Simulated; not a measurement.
# BeTlI3: complex band structure

A new crystal, BeTlI3: structure, gap and complex bands. It is built by putting Be for Ca in the CaTlI3 structure of space group Cmcm, with the volume rescaled by atomic radii. The parent structure comes from the Materials Project.

Main program and level: unnamed code; LDA DFT, plane waves, PAW files, in the first sound run; inputs show where later runs differ.

Most raw output is cut from this account.

The structure was built from a prototype and need not be the compound's stable phase.

### Step 1. Starting point

The structure is orthorhombic, space group Cmcm (No. 63). The conventional cell has a = 4.280 Å, b = 14.187 Å, c = 10.893 Å, α = 90.00°, β = 90.00°, γ = 90.00°. Nearest to Be lie 6 I at 2.92 to 2.95 Å. Nearest to Tl lie 8 I at 3.22 to 3.66 Å. Nearest to I lie 2 Be at 2.95 Å and 3 Tl at 3.45 to 3.66 Å. Nearest to I lie 2 Be at 2.92 Å and 2 Tl at 3.22 Å. It derives from CaTlI3. Be for Ca in the CaTlI3 structure of space group Cmcm. Farther neighbours and most contacts between anions are not listed.

### Step 2. Relaxing the new crystal

The substituted atoms don't fit the parent's cell, so cell and atoms relax together. A small smearing keeps the run stable in case the gap closes on the way.

Contents of input.yaml:

```yaml
crystal:
  lattice:
    - [2.1402442742, -7.0932717308, 0.0]
    - [2.1402442742, 7.0932717308, 0.0]
    - [0.0, 0.0, 10.8928511402]
  atoms:
    - { symbol: Be, position: [0.0, 0.0, 0.0] }
    - { symbol: Be, position: [0.0, 0.0, 0.5] }
    - { symbol: Tl, position: [0.25535893, 0.74464107, 0.25] }
    - { symbol: Tl, position: [0.74464107, 0.25535893, 0.75] }
    - { symbol: I, position: [0.63682255, 0.36317745, 0.05550289] }
    - { symbol: I, position: [0.36317745, 0.63682255, 0.94449711] }
    - { symbol: I, position: [0.36317745, 0.63682255, 0.55550289] }
    - { symbol: I, position: [0.63682255, 0.36317745, 0.44449711] }
    - { symbol: I, position: [0.92511651, 0.07488349, 0.25] }
    - { symbol: I, position: [0.07488349, 0.92511651, 0.75] }
kpoints:
  mp_grid: { grid: [6, 6, 2] }
scf:
  occupations: { method: gaussian, width: 0.03 }
hamiltonian:
  xc: lda
output:
  forces: true
  stress: true
relax:
  f_tol: 0.02
  max_steps: 60
  cell: {}
```

Command:

```console
$ dft run input.yaml --threads 2 --pin off --max-ram 4096MiB --backend cpu --events-out ev --progress --plain --runs-dir out
```

Run time: 47 s. Hardware: 2 threads of AMD EPYC 9R45, shared host; peak memory 0.99 GiB; 92 s of CPU time.

Step by step:

```tsv
step	energy less that of the first step (eV)	largest force component (eV/Å)	pressure (GPa)	volume (Å³)
1	0.0000	1.0174	-4.17	330.74
2	-1.2579	0.2760	-1.91	302.67
3	-1.5283	0.1148	0.36	283.79
4	-1.5611	0.1174	0.20	283.66
5	-1.5711	0.0332	0.05	286.38
6	-1.5724	0.0468	-0.03	287.06
7	-1.5732	0.0178	0.02	286.85
8	-1.5735	0.0056	0.01	286.94
9	-1.5736	0.0039	0.00	287.02
10	-1.5738	0.0042	0.01	286.93
11*	-1.5668	0.0041	-0.01	286.93
```

Relaxation steps marked * repeat the geometry before them on a plane-wave basis chosen anew for their cell, so energy and pressure can jump there.

Forces are held to the 8 operations that the run works with; a distortion that breaks them can't arise in this run.

```tsv
conventional cell, symmetrised	before	after	change
a (Å)	4.280	3.870	-9.6 %
b (Å)	14.187	13.965	-1.6 %
c (Å)	10.893	10.619	-2.5 %
volume (Å³/atom)	33.07	28.69	-13.2 %
```

The atoms that moved most (Å, as changes of fractional coordinates times the final cell):

```tsv
atom	dx	dy	dz	length
I10	0.000	0.357	0.000	0.357
I9	0.000	-0.357	0.000	0.357
I6	0.000	-0.166	0.177	0.243
I8	0.000	0.166	0.177	0.243
I7	0.000	-0.166	-0.177	0.243
I5	0.000	0.166	-0.177	0.243
Tl3	0.000	-0.087	0.000	0.087
Tl4	0.000	0.087	0.000	0.087
```

Numbers from this step:

```yaml
free_energy: -66608.5648 eV
fermi_energy: 8.507 eV
pressure: -0.008958 GPa
```

The largest force component on a free atom ends at 0.0041 eV/Å.

### Step 3. Band edges

The energy window and the wavevectors of the next steps follow from the band edges, so these are searched first, off the mesh as well.

Contents of input.yaml:

```yaml
crystal:
  lattice:
    - [1.9348188881, -6.9824313831, 0.0]
    - [1.9348188881, 6.9824313831, 0.0]
    - [0.0, 0.0, 10.6194401879]
  atoms:
    - { symbol: Be, position: [0.0, 0.0, 0.0] }
    - { symbol: Be, position: [0.0, 0.0, 0.5] }
    - { symbol: Tl, position: [0.2616107053, 0.7383892947, 0.25] }
    - { symbol: Tl, position: [0.7383892947, 0.2616107053, 0.75] }
    - { symbol: I, position: [0.6249485477, 0.3750514523, 0.0388201407] }
    - { symbol: I, position: [0.3750514523, 0.6249485477, 0.9611798593] }
    - { symbol: I, position: [0.3750514523, 0.6249485477, 0.5388201407] }
    - { symbol: I, position: [0.6249485477, 0.3750514523, 0.4611798593] }
    - { symbol: I, position: [0.9506643463, 0.0493356537, 0.25] }
    - { symbol: I, position: [0.0493356537, 0.9506643463, 0.75] }
kpoints:
  mp_grid: { grid: [6, 6, 2] }
  band_path: { path: [VBM, CBM], npoints: 30 }
scf:
  occupations: { method: fixed }
hamiltonian:
  xc: lda
output:
  eigenvalues: true
  write_potential: true
  write_density: true
  volumetric_format: npy
```

Run time: 43 s. Hardware: 2 threads; peak memory 0.98 GiB; 86 s of CPU time.

This step gave:

| Quantity | Value |
| --- | --- |
| Fermi energy | 7.666 eV |
| gap on the k-mesh | 1.684 eV |
| gap on path | 1.635 eV, by band count; negative where bands overlap |
| direct gap on path | 2.443 eV |
| edge places on path | 0, 0.6267 1/A along the path |

Electronic bands along the path, in eV, zero at the Fermi level (highest filled level under fixed occupations); v1 is the highest filled band, c1 the lowest empty one:

```tsv
point	v4	v3	v2	v1	c1	c2	c3	c4
VBM	-0.55	-0.53	-0.40	0.00	2.67	2.78	2.87	3.09
halfway	-0.95	-0.82	-0.68	-0.39	2.34	3.08	3.46	3.61
CBM	-1.49	-1.11	-1.10	-0.81	1.64	2.39	2.81	2.97
```

The searched edges give 1.64 eV, under the 1.68 eV of the mesh, which misses an edge.

### Step 4. Decaying states in the gap

This step: LDA DFT, plane waves, PAW files; complex bands by layer matching along the plane's normal.

The same crystal is laid in a cell whose first two vectors span the (001) plane (indices of the standard conventional cell, whose axes can be ordered otherwise than in the bulk input). At fixed energy and wavevector in the plane the solver finds all kz, real and complex. A few wavevectors are listed, (0, 0) and (0.2708, -0.3854) in units of the plane's reciprocal vectors; the slowest state needn't be among them.

Contents of input.yaml:

```yaml
crystal:
  lattice:
    - [7.245541536, 0.0, 0.0]
    - [1.03333177, 3.729118123, 0.0]
    - [0.0, 0.0, 10.619440188]
  atoms:
    - { symbol: Be, position: [0.0, 0.0, 0.0] }
    - { symbol: Be, position: [0.0, 0.0, 0.5] }
    - { symbol: Tl, position: [0.5232214106, 0.7383892947, 0.25] }
    - { symbol: Tl, position: [0.4767785894, 0.2616107053, 0.75] }
    - { symbol: I, position: [0.2498970954, 0.3750514523, 0.0388201407] }
    - { symbol: I, position: [0.7501029046, 0.6249485477, 0.9611798593] }
    - { symbol: I, position: [0.7501029046, 0.6249485477, 0.5388201407] }
    - { symbol: I, position: [0.2498970954, 0.3750514523, 0.4611798593] }
    - { symbol: I, position: [0.9013286926, 0.0493356537, 0.25] }
    - { symbol: I, position: [0.0986713074, 0.9506643463, 0.75] }
kpoints:
  mp_grid: { grid: [6, 6, 2] }
scf:
  occupations: { method: fixed }
hamiltonian:
  xc: lda
output:
  eigenvalues: true
  transmission:
    leads: [[0, 0]]
    kpoints: [[0.0, 0.0], [0.2708, -0.3854]]
    e_range: [-1.0, 2.64]
    de: 0.09
```

Elapsed: 29 s, on 2 threads; peak memory 1 GiB; 47 s of CPU time.

Numbers from this step:

```yaml
level_to_which_the_leads_are_filled: 0.8418 eV from the Fermi level
decay_constant_at_the_filling_level_zone_centre: 0.1903 Å⁻¹
decay_constant_at_the_filling_level_slowest_listed_point: 0.1904 Å⁻¹
```

K parallel (0, 0); values up to 1.5 1/Å, a degenerate pair printed once or twice; energies at which all values exceed this have no row. Table of Im kz of the slowest decaying states by energy, zero at the highest filled level on the SCF mesh:

```tsv
energy (eV)	decay 1 (Å⁻¹)	decay 2 (Å⁻¹)	decay 3 (Å⁻¹)	decay 4 (Å⁻¹)
-1.00	0.0596	0.134	0.208	0.276
-0.82	0.0541	0.219	0.243	0.324
-0.73	0.0418	0.141	0.203	0.216
-0.55	0.117	0.149	0.310	0.422
-0.46	0.243	0.319	0.440	0.801
-0.28	0.329	0.465	0.767	1.22
-0.10	0.362	0.477	0.731	1.19
-0.01	0.0521	0.133	0.376	0.479
0.17	0.115	0.297	0.399	0.473
0.26	0.134	0.359	0.409	0.459
0.44	0.160	0.426	0.444	0.617
0.62	0.178	0.438	0.470	0.582
0.71	0.185	0.443	0.481	0.565
0.89	0.195	0.448	0.499	0.536
0.98	0.198	0.450	0.506	0.522
1.16	0.201	0.451	0.495	0.518
1.34	0.200	0.451	0.468	0.528
1.43	0.198	0.451	0.454	0.532
1.61	0.190	0.423	0.450	0.538
1.70	0.183	0.406	0.450	0.540
1.88	0.164	0.365	0.450	0.544
2.06	0.132	0.312	0.450	0.546
2.15	0.102	0.275	0.450	0.546
2.33	0.176	0.452	0.546	0.737
2.42	0.195	0.453	0.545	0.714
2.60	0.200	0.455	0.543	0.663
```

K parallel (0.2708, -0.3854); values up to 1.5 1/Å, a degenerate pair printed once or twice; energies at which all values exceed this have no row. Table of Im kz of the slowest decaying states by energy, zero at the highest filled level on the SCF mesh:

```tsv
energy (eV)	decay 1 (Å⁻¹)	decay 2 (Å⁻¹)	decay 3 (Å⁻¹)	decay 4 (Å⁻¹)
-1.00	0.0801	0.0901	0.334	0.443
-0.73	0.187	0.194	0.209	0.290
-0.46	0.204	0.226	0.308	0.394
-0.19	0.229	0.249	0.330	0.416
-0.01	0.242	0.260	0.339	0.416
0.26	0.257	0.271	0.346	0.408
0.53	0.267	0.278	0.347	0.374
0.80	0.274	0.281	0.335	0.343
1.07	0.273	0.280	0.289	0.336
1.34	0.213	0.271	0.281	0.328
1.61	0.0657	0.255	0.283	0.320
1.79	0.240	0.292	0.314	1.14
2.06	0.210	0.262	0.304	1.11
2.33	0.165	0.213	0.292	1.07
2.60	0.0494	0.160	0.194	0.277
```

At the listed wavevectors the last open channel is at -0.10 eV and the next at +1.70 eV on the grid. At +0.80 eV, the grid energy nearest the filling level (the middle of the gap on the SCF mesh), the slowest state at the listed wavevectors decays with κ = 0.190 Å⁻¹, its amplitude falling by e over 5.3 Å. Through 1 nm of this crystal that state's transmission falls by exp(−2 × 0.190 Å⁻¹ × 10 Å) = 0.022.

### Step 5. Decay over the two-dimensional zone

The listed points could miss the slowest state, so one energy near mid-gap is solved on a mesh of 6×12.

Edit input.yaml of step 4 so:

```diff
@@ -24,6 +24,2 @@
   eigenvalues: true
-  transmission:
-    leads: [[0, 0]]
-    kpoints: [[0.0, 0.0], [0.2708, -0.3854]]
-    e_range: [-1.0, 2.64]
-    de: 0.09
+  transmission: { leads: [[0, 0]], kmesh: [6, 12], e_range: [0.82, 0.83], de: 0.05 }
```

The job ended after 47 s (2 threads; peak memory 1.4 GiB).

Numbers from this step:

| Quantity | Value |
| --- | --- |
| least decay constant on the mesh | 0.1914 Å⁻¹ |

Slowest decay constant (1/Å; 0 where a channel is open) over k1 and k2. At 0.8200 eV from the Fermi level.

Ten even steps from '0' (0.191) to '9' (0.297):
```
877746
787898
666556
999779
667486
543034
668476
997799
665566
789878
864777
666666
```
Columns: k1 (b1) from -0.5 to 0.333; rows upwards: k2 (b2) from -0.5 to 0.417.

The least value on the mesh is 0.191 Å⁻¹ at +0.82 eV. At that energy the listed points give about 0.191 Å⁻¹ by interpolation, so the mesh holds no clearly slower state.

### Step 6. Band edges at another level, cutoff 1197.3 eV

This step: LDA DFT, plane waves, norm-conserving files.

The edges again with norm-conserving files, at the same atoms. Against that run the cutoff is 1197 eV against 420.

Contents of input.yaml:

```yaml
crystal:
  lattice:
    - [1.9348188881, -6.9824313831, 0.0]
    - [1.9348188881, 6.9824313831, 0.0]
    - [0.0, 0.0, 10.6194401879]
  atoms:
    - { symbol: Be, position: [0.0, 0.0, 0.0] }
    - { symbol: Be, position: [0.0, 0.0, 0.5] }
    - { symbol: Tl, position: [0.2616107053, 0.7383892947, 0.25] }
    - { symbol: Tl, position: [0.7383892947, 0.2616107053, 0.75] }
    - { symbol: I, position: [0.6249485477, 0.3750514523, 0.0388201407] }
    - { symbol: I, position: [0.3750514523, 0.6249485477, 0.9611798593] }
    - { symbol: I, position: [0.3750514523, 0.6249485477, 0.5388201407] }
    - { symbol: I, position: [0.6249485477, 0.3750514523, 0.4611798593] }
    - { symbol: I, position: [0.9506643463, 0.0493356537, 0.25] }
    - { symbol: I, position: [0.0493356537, 0.9506643463, 0.75] }
kpoints:
  mp_grid: { grid: [6, 6, 2] }
  band_path: { path: [VBM, CBM], npoints: 30 }
scf:
  occupations: { method: fixed }
hamiltonian:
  xc: lda
  pseudopotentials: { kind: nc }
output:
  eigenvalues: true
```

Run time: 2.1 min. Hardware: 2 threads; peak memory 2.3 GiB; 4.2 min of CPU time.

Numbers from this step:

| Item | Value |
| --- | --- |
| free energy | -6183.6289 eV |
| Fermi energy | 6.073 eV |
| gap on the k-mesh | 1.682 eV |
| gap on path | 1.634 eV, by band count; negative where bands overlap |
| direct gap on path | 2.442 eV |

The electronic bands at the labelled points (eV, zero at the Fermi level (highest filled level under fixed occupations); v1 is the highest filled band, c1 the lowest empty one):

```tsv
point	v4	v3	v2	v1	c1	c2	c3	c4
VBM	-0.55	-0.53	-0.40	0.00	2.67	2.77	2.86	3.09
halfway	-0.95	-0.82	-0.69	-0.40	2.34	3.08	3.46	3.61
CBM	-1.49	-1.11	-1.10	-0.81	1.63	2.39	2.81	2.96
```

The searched edges give 1.63 eV, under the 1.68 eV of the mesh, which misses an edge.

### Step 7. Complex bands at another level

This step: LDA DFT, plane waves, norm-conserving files; complex bands by layer matching along the plane's normal.

The complex bands at that level, over its own gap, at (0, 0) and (0.2708, -0.3854).

Contents of input.yaml:

```yaml
crystal:
  lattice:
    - [7.245541536, 0.0, 0.0]
    - [1.03333177, 3.729118123, 0.0]
    - [0.0, 0.0, 10.619440188]
  atoms:
    - { symbol: Be, position: [0.0, 0.0, 0.0] }
    - { symbol: Be, position: [0.0, 0.0, 0.5] }
    - { symbol: Tl, position: [0.5232214106, 0.7383892947, 0.25] }
    - { symbol: Tl, position: [0.4767785894, 0.2616107053, 0.75] }
    - { symbol: I, position: [0.2498970954, 0.3750514523, 0.0388201407] }
    - { symbol: I, position: [0.7501029046, 0.6249485477, 0.9611798593] }
    - { symbol: I, position: [0.7501029046, 0.6249485477, 0.5388201407] }
    - { symbol: I, position: [0.2498970954, 0.3750514523, 0.4611798593] }
    - { symbol: I, position: [0.9013286926, 0.0493356537, 0.25] }
    - { symbol: I, position: [0.0986713074, 0.9506643463, 0.75] }
kpoints:
  mp_grid: { grid: [6, 6, 2] }
scf:
  occupations: { method: fixed }
hamiltonian:
  xc: lda
  pseudopotentials: { kind: nc }
output:
  eigenvalues: true
  transmission:
    leads: [[0, 0]]
    kpoints: [[0.0, 0.0], [0.2708, -0.3854]]
    e_range: [-1.0, 2.63]
    de: 0.09
```

Elapsed: 0.19 s, on 2 threads; peak memory 0.27 GiB.

The program refused the input before any cycle.

The program's message: “Error: memory limit exceeded: the `transmission` phase of `transmission` needs 7.33 GiB against the run's memory maximum of 4.00 GiB; largest carriers: transmission 6.94 GiB, unmodelled-tail allowance …”

### Step 8. The same cell, other settings

This step: LDA DFT, plane waves, PAW files; complex bands by layer matching along the plane's normal; changed: scf.algorithm = "density_mixing", scf.eigensolver.kind = "davidson".

This run repeats an earlier one, its twin (the complex run, plane (001)), with two settings changed (scf.algorithm, scf.eigensolver.kind; files written aside). It is meant to test whether the numerical route changes the result or only the time. Where the input is shown as a difference, that is against the step before, not the twin.

Edit input.yaml of step 7 so:

```diff
@@ -20,5 +20,6 @@
   occupations: { method: fixed }
+  algorithm: density_mixing
+  eigensolver: { kind: davidson }
 hamiltonian:
   xc: lda
-  pseudopotentials: { kind: nc }
 output:
@@ -28,3 +29,3 @@
     kpoints: [[0.0, 0.0], [0.2708, -0.3854]]
-    e_range: [-1.0, 2.63]
+    e_range: [-1.0, 2.64]
     de: 0.09
```

It took 31 s on 2 threads; peak memory 1 GiB; 51 s of CPU time.

A gap read on the k-mesh alone can miss the band edges.

This step gave:

- free energy: -66608.5648 eV
- Fermi energy: 7.666 eV
- gap on the k-mesh: 1.684 eV

K parallel (0, 0); values up to 1.5 1/Å, a degenerate pair printed once or twice; energies at which all values exceed this have no row. Im kz of the slowest decaying states against energy, zero at the highest filled level on the SCF mesh:

(Unchanged from step 4.)

K parallel (0.2708, -0.3854); values up to 1.5 1/Å, a degenerate pair printed once or twice; energies at which all values exceed this have no row. Im kz of the slowest decaying states against energy, zero at the highest filled level on the SCF mesh:

```tsv
energy (eV)	decay 1 (Å⁻¹)	decay 2 (Å⁻¹)	decay 3 (Å⁻¹)	decay 4 (Å⁻¹)
-1.00	0.0801	0.0901	0.334	0.443
-0.73	0.187	0.194	0.209	0.290
-0.46	0.204	0.226	0.308	0.394
-0.19	0.229	0.249	0.330	0.416
-0.01	0.242	0.260	0.339	0.416
0.26	0.257	0.271	0.346	0.408
0.53	0.267	0.278	0.347	0.374
0.80	0.274	0.281	0.335	0.343
1.07	0.273	0.280	0.289	0.336
1.34	0.213	0.271	0.281	0.328
1.61	0.0658	0.255	0.283	0.320
1.79	0.240	0.292	0.314	1.14
2.06	0.210	0.262	0.304	1.11
2.33	0.165	0.213	0.292	1.07
2.60	0.0495	0.160	0.194	0.277
```

The energy agrees with the twin's within 2e-6 eV and the result to the printed digits, after as many cycles: the change makes no difference here.

### Step 9. Summary of results

```json
{"band gap": "1.64 eV", "least decay constant at mid-gap, normal to (001)": "0.190 Å⁻¹", "least decay constant on a mesh, normal to (001)": "0.191 Å⁻¹"}
```

What this shows: With LDA, the slowest decay at the wavevectors tried is κ = 0.190 Å⁻¹, normal to (001). Through such a film the transmission near mid-gap falls as exp(−2κd), a factor of ten every 6.0 Å. A free electron under a barrier of half the gap would need a mass of 0.17 mₑ to decay at this rate. The compound is made up by substitution; its stability against other phases and against distortions of the cell's symmetry was not tested. A semilocal functional narrows gaps, while spin-orbit coupling, left out here, narrows them in compounds of heavy elements, so the error in κ can go either way.

[Logs are printed without paths, hosts, clocks, repeated set-up lines and the standing remarks that a program may print on its own settings, such as how far it seeks lower states.]

[Hosts, paths, dates, database ids (printed as entryN), source tags and the programs' standing remarks are cut or masked in the printed files.]

[New means built here by substitution; the compound itself may be known and measured.]
